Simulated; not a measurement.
# How the conductance of RuAl/SiC/TiC changes with thickness, part 5 of 5

Wanted: T(E), the conductance and its decay constant for RuAl/SiC/TiC. The lower electrode is RuAl B2(001), the upper one TiC rock salt(001); the barrier is SiC zinc blende(001) (C and C faces). In the first transport cell, after relaxation, the nearest pair of electrode and barrier is Ru–C at 2.30 Å, at a slant, at the lower face and Ti–C at 2.37 Å, at a slant, at the upper one. All share a net of side 3.0 Å, which strains the lower electrode by +0.0 %, the upper one by -2.0 % and the barrier by -3.1 %, against typed lattice constants near PBE's. The first steps treat the bulk electrodes alone.

PBE DFT, plane waves, PAW files (the session's first sound run).

So far, transmission at the Fermi level (a spin, zone mean): step 5 (transmission over a wide range of energy) 0.00120; step 6 (conductance, atomic planes in the barrier 7, gap between the electrodes 9.57 Å) 0.00980; step 7 (conductance on a fine mesh, 48 atoms) 0.00141. Also channels of the lower lead: step 5 1.35; step 7 1.44.

The structure was built from a prototype and need not be the compound's stable phase.

## (8) Conductance on a fine mesh, atomic planes in the barrier 11, gap between the electrodes 14.04 Å

Level of this step: PBE DFT, plane waves, PAW files; ballistic transmission by layer matching between semi-infinite leads.

System of this step: RuAl/SiC/TiC. The cell holds 50 atoms: 8 Ru, 7 Al, 18 C, 5 Si and 12 Ti. Its edges and angles: a = 3.000 Å, b = 3.000 Å, c = 73.400 Å, α = 90.0°, β = 90.0°, γ = 90.0°. Regions: left electrode, 15 atoms (8 Ru and 7 Al); barrier, 11 atoms (6 C and 5 Si); right electrode, 24 atoms (12 C and 12 Ti). Vacuum lies along c.

Barrier layers are added or taken out in the middle, and the relaxed faces stay.

input.yaml reads:

```yaml
crystal:
  lattice:
    - [3.0, 0.0, 0.0]
    - [0.0, 3.0, 0.0]
    - [0.0, 0.0, 73.4003836667]
  atoms:
    - { symbol: Ru, position: [0.0, 0.0, 0.0953673489] }
    - { symbol: Al, position: [0.5, 0.5, 0.1158430915] }
    - { symbol: Ru, position: [0.0, 0.0, 0.1363188342] }
    - { symbol: Al, position: [0.5, 0.5, 0.1567945768] }
    - { symbol: Ru, position: [0.0, 0.0, 0.1772703194] }
    - { symbol: Al, position: [0.5, 0.5, 0.197746062] }
    - { symbol: Ru, position: [0.0, 0.0, 0.2182218047] }
    - { symbol: Al, position: [0.5, 0.5, 0.2386975473] }
    - { symbol: Ru, position: [0.0, 0.0, 0.2591732899] }
    - { symbol: Al, position: [0.5, 0.5, 0.2796490326] }
    - { symbol: Ru, position: [0.0, 0.0, 0.3001247752] }
    - { symbol: Al, position: [0.5, 0.5, 0.3206005178] }
    - { symbol: Ru, position: [0.0, 0.0, 0.3410762604] }
    - { symbol: Al, position: [0.5, 0.5, 0.3615520031] }
    - { symbol: Ru, position: [0.0, 0.0, 0.3855287868] }
    - { symbol: C, position: [0.5, 0.5, 0.3977420399] }
    - { symbol: Si, position: [0.5, 0.0, 0.4148272088] }
    - { symbol: C, position: [0.0, 0.0, 0.4301622304] }
    - { symbol: Si, position: [0.0, 0.5, 0.4456811268] }
    - { symbol: C, position: [0.5, 0.5, 0.4606135446] }
    - { symbol: Si, position: [0.5, 0.0, 0.4760980263] }
    - { symbol: C, position: [0.0, 0.0, 0.4910304441] }
    - { symbol: Si, position: [0.0, 0.5, 0.5065149259] }
    - { symbol: C, position: [0.5, 0.5, 0.5214801729] }
    - { symbol: Si, position: [0.5, 0.0, 0.5373185347] }
    - { symbol: C, position: [0.0, 0.0, 0.5516382762] }
    - { symbol: C, position: [0.5, 0.0, 0.5769140042] }
    - { symbol: Ti, position: [0.0, 0.5, 0.5765891064] }
    - { symbol: C, position: [0.0, 0.5, 0.6064571873] }
    - { symbol: Ti, position: [0.5, 0.0, 0.6064571873] }
    - { symbol: C, position: [0.5, 0.0, 0.6362747337] }
    - { symbol: Ti, position: [0.0, 0.5, 0.6362747337] }
    - { symbol: C, position: [0.0, 0.5, 0.6660922801] }
    - { symbol: Ti, position: [0.5, 0.0, 0.6660922801] }
    - { symbol: C, position: [0.5, 0.0, 0.6959098265] }
    - { symbol: Ti, position: [0.0, 0.5, 0.6959098265] }
    - { symbol: C, position: [0.0, 0.5, 0.7257273728] }
    - { symbol: Ti, position: [0.5, 0.0, 0.7257273728] }
    - { symbol: C, position: [0.5, 0.0, 0.7555449192] }
    - { symbol: Ti, position: [0.0, 0.5, 0.7555449192] }
    - { symbol: C, position: [0.0, 0.5, 0.7853624656] }
    - { symbol: Ti, position: [0.5, 0.0, 0.7853624656] }
    - { symbol: C, position: [0.5, 0.0, 0.815180012] }
    - { symbol: Ti, position: [0.0, 0.5, 0.815180012] }
    - { symbol: C, position: [0.0, 0.5, 0.8449975583] }
    - { symbol: Ti, position: [0.5, 0.0, 0.8449975583] }
    - { symbol: C, position: [0.5, 0.0, 0.8748151047] }
    - { symbol: Ti, position: [0.0, 0.5, 0.8748151047] }
    - { symbol: C, position: [0.0, 0.5, 0.9046326511] }
    - { symbol: Ti, position: [0.5, 0.0, 0.9046326511] }
kpoints:
  mp_grid: { grid: [10, 10, 1] }
scf:
  occupations: { method: fermi_dirac, width: 0.1 }
  max_iter: 150
hamiltonian:
  xc: pbe
output:
  transmission:
    kmesh: [24, 24]
    e_range: [-0.26, 0.27]
    de: 0.0375
    leads: [[6, 8], [38, 40]]
```

On the command line:

```bash
> dft run input.yaml --threads 4 --pin off --max-ram 10240MiB --backend cpu --events-out ev --progress --plain --runs-dir out
```

Numbers of over 12 decimals in the logs are rounded to 6 here.

What it wrote:

```text
[...]
Crystal: 50 atoms, lattice volume = 660.603 Å³
Basis set: ecut = 420 eV, 12613 PW (Γ)
Bands: 243, of which v1, the nominal top of the filled ones, is band 193 counted from 1 (192 counted from 0)
Symmetry: 4 space group operations
[...]
k-points: 36 of 100
[...]
filled         : 20.6 meV over the level at which it is neutral
    channels       : 1.435764e0 a spin
[...]
slowest decay  : 0.0514 /Å at (0.0000, 0.0833)
[...]
filled         : 2.0 meV over the level at which it is neutral
    channels       : 3.402778e-1 a spin
[...]
slowest decay  : 0.0260 /Å at (0.1667, 0.1667)
  junction   : crystal 0 to crystal 1, 17.47 to 53.66 Å
    transmission   : 5.513477e-4 a spin
[...]
[key lines of the parts left out:]
SCF converged after 11 iterations
Free energy (F): -88506.226410 eV
Fermi energy:    11.537058 eV
```

Wall time 14 min (4 threads of Arm Neoverse V1, shared host); peak memory 6 GiB; 44 min of CPU time.

The program gives no conductance here: it finds the energies too few or too far apart for a thermal average of this T(E). In the worse lead the potential repeats within 10 meV, which the program lets pass.

## (9) Conductance, 52 atoms

System of this step: RuAl/SiC/TiC. The cell holds 52 atoms: 8 Ru, 7 Al, 19 C, 6 Si and 12 Ti. Cell: a = 3.000 Å, b = 3.000 Å, c = 75.633 Å, α = 90.0°, β = 90.0°, γ = 90.0°. Regions: left electrode, 15 atoms (8 Ru and 7 Al); barrier, 13 atoms (7 C and 6 Si); right electrode, 24 atoms (12 C and 12 Ti). Vacuum lies along c.

Barrier layers are added or taken out in the middle, and the relaxed faces stay.

input.yaml reads:

```yaml
crystal:
  lattice:
    - [3.0, 0.0, 0.0]
    - [0.0, 3.0, 0.0]
    - [0.0, 0.0, 75.6329957624]
  atoms:
    - { symbol: Ru, position: [0.0, 0.0, 0.092552198] }
    - { symbol: Al, position: [0.5, 0.5, 0.1124235167] }
    - { symbol: Ru, position: [0.0, 0.0, 0.1322948355] }
    - { symbol: Al, position: [0.5, 0.5, 0.1521661542] }
    - { symbol: Ru, position: [0.0, 0.0, 0.1720374729] }
    - { symbol: Al, position: [0.5, 0.5, 0.1919087916] }
    - { symbol: Ru, position: [0.0, 0.0, 0.2117801103] }
    - { symbol: Al, position: [0.5, 0.5, 0.2316514291] }
    - { symbol: Ru, position: [0.0, 0.0, 0.2515227478] }
    - { symbol: Al, position: [0.5, 0.5, 0.2713940665] }
    - { symbol: Ru, position: [0.0, 0.0, 0.2912653852] }
    - { symbol: Al, position: [0.5, 0.5, 0.3111367039] }
    - { symbol: Ru, position: [0.0, 0.0, 0.3310080227] }
    - { symbol: Al, position: [0.5, 0.5, 0.3508793414] }
    - { symbol: Ru, position: [0.0, 0.0, 0.3741483539] }
    - { symbol: C, position: [0.5, 0.5, 0.3860010837] }
    - { symbol: Si, position: [0.5, 0.0, 0.4025819152] }
    - { symbol: C, position: [0.0, 0.0, 0.4174642619] }
    - { symbol: Si, position: [0.0, 0.5, 0.4325250556] }
    - { symbol: C, position: [0.5, 0.5, 0.4470166831] }
    - { symbol: Si, position: [0.5, 0.0, 0.462044078] }
    - { symbol: C, position: [0.0, 0.0, 0.4765357055] }
    - { symbol: Si, position: [0.0, 0.5, 0.4915631004] }
    - { symbol: C, position: [0.5, 0.5, 0.5060547279] }
    - { symbol: Si, position: [0.5, 0.0, 0.5210821228] }
    - { symbol: C, position: [0.0, 0.0, 0.5356056104] }
    - { symbol: Si, position: [0.0, 0.5, 0.5509764393] }
    - { symbol: C, position: [0.5, 0.5, 0.564873476] }
    - { symbol: C, position: [0.0, 0.5, 0.5894030892] }
    - { symbol: Ti, position: [0.5, 0.0, 0.589087782] }
    - { symbol: C, position: [0.5, 0.0, 0.6180741864] }
    - { symbol: Ti, position: [0.0, 0.5, 0.6180741864] }
    - { symbol: C, position: [0.0, 0.5, 0.647011548] }
    - { symbol: Ti, position: [0.5, 0.0, 0.647011548] }
    - { symbol: C, position: [0.5, 0.0, 0.6759489096] }
    - { symbol: Ti, position: [0.0, 0.5, 0.6759489096] }
    - { symbol: C, position: [0.0, 0.5, 0.7048862711] }
    - { symbol: Ti, position: [0.5, 0.0, 0.7048862711] }
    - { symbol: C, position: [0.5, 0.0, 0.7338236327] }
    - { symbol: Ti, position: [0.0, 0.5, 0.7338236327] }
    - { symbol: C, position: [0.0, 0.5, 0.7627609942] }
    - { symbol: Ti, position: [0.5, 0.0, 0.7627609942] }
    - { symbol: C, position: [0.5, 0.0, 0.7916983558] }
    - { symbol: Ti, position: [0.0, 0.5, 0.7916983558] }
    - { symbol: C, position: [0.0, 0.5, 0.8206357173] }
    - { symbol: Ti, position: [0.5, 0.0, 0.8206357173] }
    - { symbol: C, position: [0.5, 0.0, 0.8495730789] }
    - { symbol: Ti, position: [0.0, 0.5, 0.8495730789] }
    - { symbol: C, position: [0.0, 0.5, 0.8785104404] }
    - { symbol: Ti, position: [0.5, 0.0, 0.8785104404] }
    - { symbol: C, position: [0.5, 0.0, 0.907447802] }
    - { symbol: Ti, position: [0.0, 0.5, 0.907447802] }
kpoints:
  mp_grid: { grid: [10, 10, 1] }
scf:
  occupations: { method: fermi_dirac, width: 0.1 }
  max_iter: 150
hamiltonian:
  xc: pbe
output:
  transmission:
    kmesh: [24, 24]
    e_range: [-0.26, 0.27]
    de: 0.0375
    leads: [[6, 8], [40, 42]]
```

What it wrote:

```text
Engine: dft, aarch64-unknown-linux-gnu
Pseudopotentials: kind: paw
Pseudopotential: Ru, paw, valence charge 16, recommended cutoff 420 eV (normal), Ru.paw
Pseudopotential: Al, paw, valence charge 3, recommended cutoff 420 eV (normal), Al.paw
Pseudopotential: C, paw, valence charge 4, recommended cutoff 420 eV (normal), C.paw
Pseudopotential: Si, paw, valence charge 4, recommended cutoff 420 eV (normal), Si.paw
Pseudopotential: Ti, paw, valence charge 12, recommended cutoff 420 eV (normal), Ti.paw
Functional definition: PBE
  parameter kappa = 0.804
  parameter beta = 0.066725
  exchange = pbe_x(kappa = kappa, mu = beta*pi^2/3)
  correlation = pbe_c(beta = beta)
Crystal: 52 atoms, lattice volume = 680.697 Å³
Basis set: ecut = 420 eV, 13021 PW (Γ)
Bands: 249, of which v1, the nominal top of the filled ones, is band 197 counted from 1 (196 counted from 0)
Symmetry: 4 space group operations
Space group: Pmm2 (ITA 25), of the structure as read, at distance tolerance 8.8e-5 Å
k-points: 36 of 100
Non-local potential: Ru, projectors of the file, l = 0: 3, l = 1: 2, l = 2: 2, l = 3: 1
Non-local potential: Al, projectors of the file, l = 0: 2, l = 1: 2, l = 2: 1
Non-local potential: C, projectors of the file, l = 0: 2, l = 1: 2, l = 2: 1
Non-local potential: Si, projectors of the file, l = 0: 2, l = 1: 2, l = 2: 2
Non-local potential: Ti, projectors of the file, l = 0: 3, l = 1: 2, l = 2: 3, l = 3: 1
PAW form: soft (Blöchl's): semilocal exchange-correlation on the pseudo side does not see the compensation charge
PAW one-centre angular grid: Ru, 590 points (default); XC on 64 Gauss nodes
PAW one-centre angular grid: Al, 110 points (default); XC on 64 Gauss nodes
PAW one-centre angular grid: C, 110 points (default); XC on 64 Gauss nodes
PAW one-centre angular grid: Si, 110 points (default); XC on 64 Gauss nodes
PAW one-centre angular grid: Ti, 590 points (default); XC on 64 Gauss nodes
Initial density: superposition of atomic densities (neutral atoms: chi_scale 0, normalization atom), corrected by the library's trained network
Initial wavefunctions: pseudopotential atomic-orbital guess
Functional: x = pbe(κ = 0.804, μ = 0.219515), c = pbe(β = 0.066725)
SCF iter   1: F=—  HF=-89393.532488 eV  |F-HF|=—  |Δ(HF+E_count)|=         —  Δρ=9.72e-3  dr2=1.85e1  ethr=1.77e-3  ⟨swp⟩=7.9  Hψ=40421  notcnv=0  defer=139
preconditioner: auto → LDOS  [metal: Δε(μ)=0.014 eV  Ē_g=7.067 eV  σ=0.100 eV  W_gap=0.03  n_scr=190 (ndim 8)  ℏωp=21.7 eV  f_vac=0.145  D(μ)=16.56/eV (n_scr^D=62)  β→1.0]
SCF iter   2: F=—  HF=-89393.483580 eV  |F-HF|=—  |Δ(HF+E_count)|=   4.89e-2  Δρ=1.27e-2  dr2=2.64e1  ethr=1.77e-3  ⟨swp⟩=3.3  Hψ=13470  notcnv=0  defer=517
SCF iter   3: F=—  HF=-89393.313963 eV  |F-HF|=—  |Δ(HF+E_count)|=   1.70e-1  Δρ=1.52e-3  dr2=2.05e-1  ethr=1.77e-3  ⟨swp⟩=2.3  Hψ=11019  notcnv=0  defer=363
SCF iter   4: F=—  HF=-89393.324250 eV  |F-HF|=—  |Δ(HF+E_count)|=   1.03e-2  Δρ=1.02e-3  dr2=3.17e-2  ethr=5.22e-5  ⟨swp⟩=2.1  Hψ=12406  notcnv=0  defer=301
SCF iter   5: F=—  HF=-89393.319756 eV  |F-HF|=—  |Δ(HF+E_count)|=   4.49e-3  Δρ=2.92e-4  dr2=8.39e-3  ethr=8.07e-6  ⟨swp⟩=2.0  Hψ=11849  notcnv=0  defer=301
SCF iter   6: F=—  HF=-89393.319836 eV  |F-HF|=—  |Δ(HF+E_count)|=   8.02e-5  Δρ=1.57e-4  dr2=1.73e-3  ethr=2.13e-6  ⟨swp⟩=2.1  Hψ=12136  notcnv=0  defer=293
SCF iter   7: F=—  HF=-89393.319747 eV  |F-HF|=—  |Δ(HF+E_count)|=   8.92e-5  Δρ=4.77e-5  dr2=1.65e-4  ethr=4.41e-7  ⟨swp⟩=2.3  Hψ=11959  notcnv=0  defer=293
SCF iter   8: F=—  HF=-89393.319746 eV  |F-HF|=—  |Δ(HF+E_count)|=   1.08e-6  Δρ=1.67e-5  dr2=1.39e-5  ethr=4.20e-8  ⟨swp⟩=2.0  Hψ=12010  notcnv=0  defer=293
SCF iter   9: F=—  HF=-89393.320526 eV  |F-HF|=—  |Δ(HF+E_count)|=   7.81e-4  Δρ=7.16e-6  dr2=2.68e-6  ethr=3.54e-9  ⟨swp⟩=2.1  Hψ=12246  notcnv=0  defer=298
SCF iter  10: F=—  HF=-89393.320526 eV  |F-HF|=—  |Δ(HF+E_count)|=   2.73e-8  Δρ=2.49e-6  dr2=3.36e-7  ethr=6.81e-10  ⟨swp⟩=2.0  Hψ=11554  notcnv=0  defer=298
SCF iter  11: F=-89393.320526 eV  HF=-89393.320526 eV  |F-HF|=2.43e-8  |Δ(HF+E_count)|=   2.11e-8  Δρ=1.27e-6  dr2=4.43e-8  ethr=2.54e-11  ⟨swp⟩=17.8  Hψ=32793  notcnv=0
SCF 1 converged in 11 iterations: F = -89393.320526 eV  dr2 = 4.43e-8
[...]
transmission: 1048 of 10478 steps passed
transmission: 2096 of 10478 steps passed
[...]
transmission: 7335 of 10478 steps passed
WARN: the run was ended behind the SCF: a stop after 7962 completed steps of the transmission. The result of record stands; what else was asked for is given out only as far as it was finished by then, or is formed of that. The run will not end as completed
SCF converged after 11 iterations
Free energy (F): -89393.320526 eV
Harris-Foulkes:  -89393.320526 eV  (|F-HF|=2.43e-8)
Internal energy: -89392.722752 eV  (E = F + TS)
E sigma→0 (E₀):  -89393.021639 eV
Entropy (-TS):   -0.597775 eV (-11.496 meV/atom)
Fermi energy:    11.508415 eV
--- Per-component energies (eV) ---
  E_band       = -3379.309411
  E_kinetic    = 9575.133186
  E_local      = -392221.668818  (includes V_loc(G=0)·N_el)
  E_nonlocal   = 3554.082886
  E_hartree    = 192373.935161
  E_xc         = -4263.889395
  E_vxc        = -5056.016841  (∫ρ·V_xc dr)
  E_paw        = -48482.603956  (= ΣΔE_a)
  E_vpaw       = -3978.658771  (= ΣTr[D̂ρ^β])
  E_aug_tail   = 0.000244  (compensation charges beyond the density's cutoff)
  E_ewald      = 150072.287940
  E_smearing   = -0.597775  (= −TS)
  E_closure    = 0.000000  (closes the sum)
  Σ components = -89393.320526   (vs F -89393.320526, Δ=0.00e0)
--- Band table (eV; the first three rows and the last of 36) ---
  k-point 0: bands = [... 193 lower, 11.6607, 11.6631, 11.6826, 11.7083, 11.7218, 11.7258, 11.7572, 11.7848, ... 48 higher]
  k-point 1: bands = [... 193 lower, 11.5890, 11.6038, 11.6474, 11.6541, 11.7012, 11.7473, 11.7830, 11.8833, ... 48 higher]
  k-point 2: bands = [... 193 lower, 11.2038, 11.2392, 11.2566, 11.2659, 11.4796, 11.5212, 11.6203, 11.7231, ... 48 higher]
  k-point 35: bands = [... 193 lower, 11.7992, 11.9847, 12.0700, 12.1560, 12.4624, 12.6023, 12.6083, 12.6428, ... 48 higher]
Error: SIGTERM received: cancelled by the caller after 7962 completed steps of the transmission, in an analysis behind the self-consistent cycle: that cycle's result was reported, and what else the deck asks for behind it is given out only as far as it was finished by then, or is formed of that: a resume of the run directory makes the rest
```

Elapsed: 14 min, on 4 threads; peak memory 6.3 GiB.

The run was cut off at the time limit after its SCF cycle had converged; no result of it is taken.

The program's message: “Error: SIGTERM received: cancelled by the caller after 7962 completed steps of the transmission, in an analysis behind the self-consistent cycle: that cycle's result was reported, and what else the de …”

## (10) Summary of results

| Property | Result |
| --- | --- |
| 1/G at 9.57 Å gap | 0.112 Ω um² |
| 1/G at 11.8 Å gap | 0.753 Ω um² |

What this shows: Two thicknesses are at hand, so there is no fit; between them it falls as exp(−βd) with β = 0.85 Å⁻¹. At the Fermi level the layers of the barrier in the wide-window run (9 planes) hold from 0.014 to 0.38 states an eV and atom. The program's largest error estimate on these conductances is 75 %, from the mesh across the current, in the run that gave 1.3e12 S/m². No spin-orbit coupling, phonons, disorder or image charges enter; the interfaces are ordered, one cell wide and lattice-matched by strain. Semilocal gaps are too small, which can bring a band edge of the barrier nearer to the Fermi level than it is.

[Logs are printed without paths, hosts, clocks, repeated set-up lines and the standing remarks that a program may print on its own settings, such as how far it seeks lower states.]

[Hosts, paths, dates, database ids (printed as entryN), source tags and the programs' standing remarks are cut or masked in the printed files.]
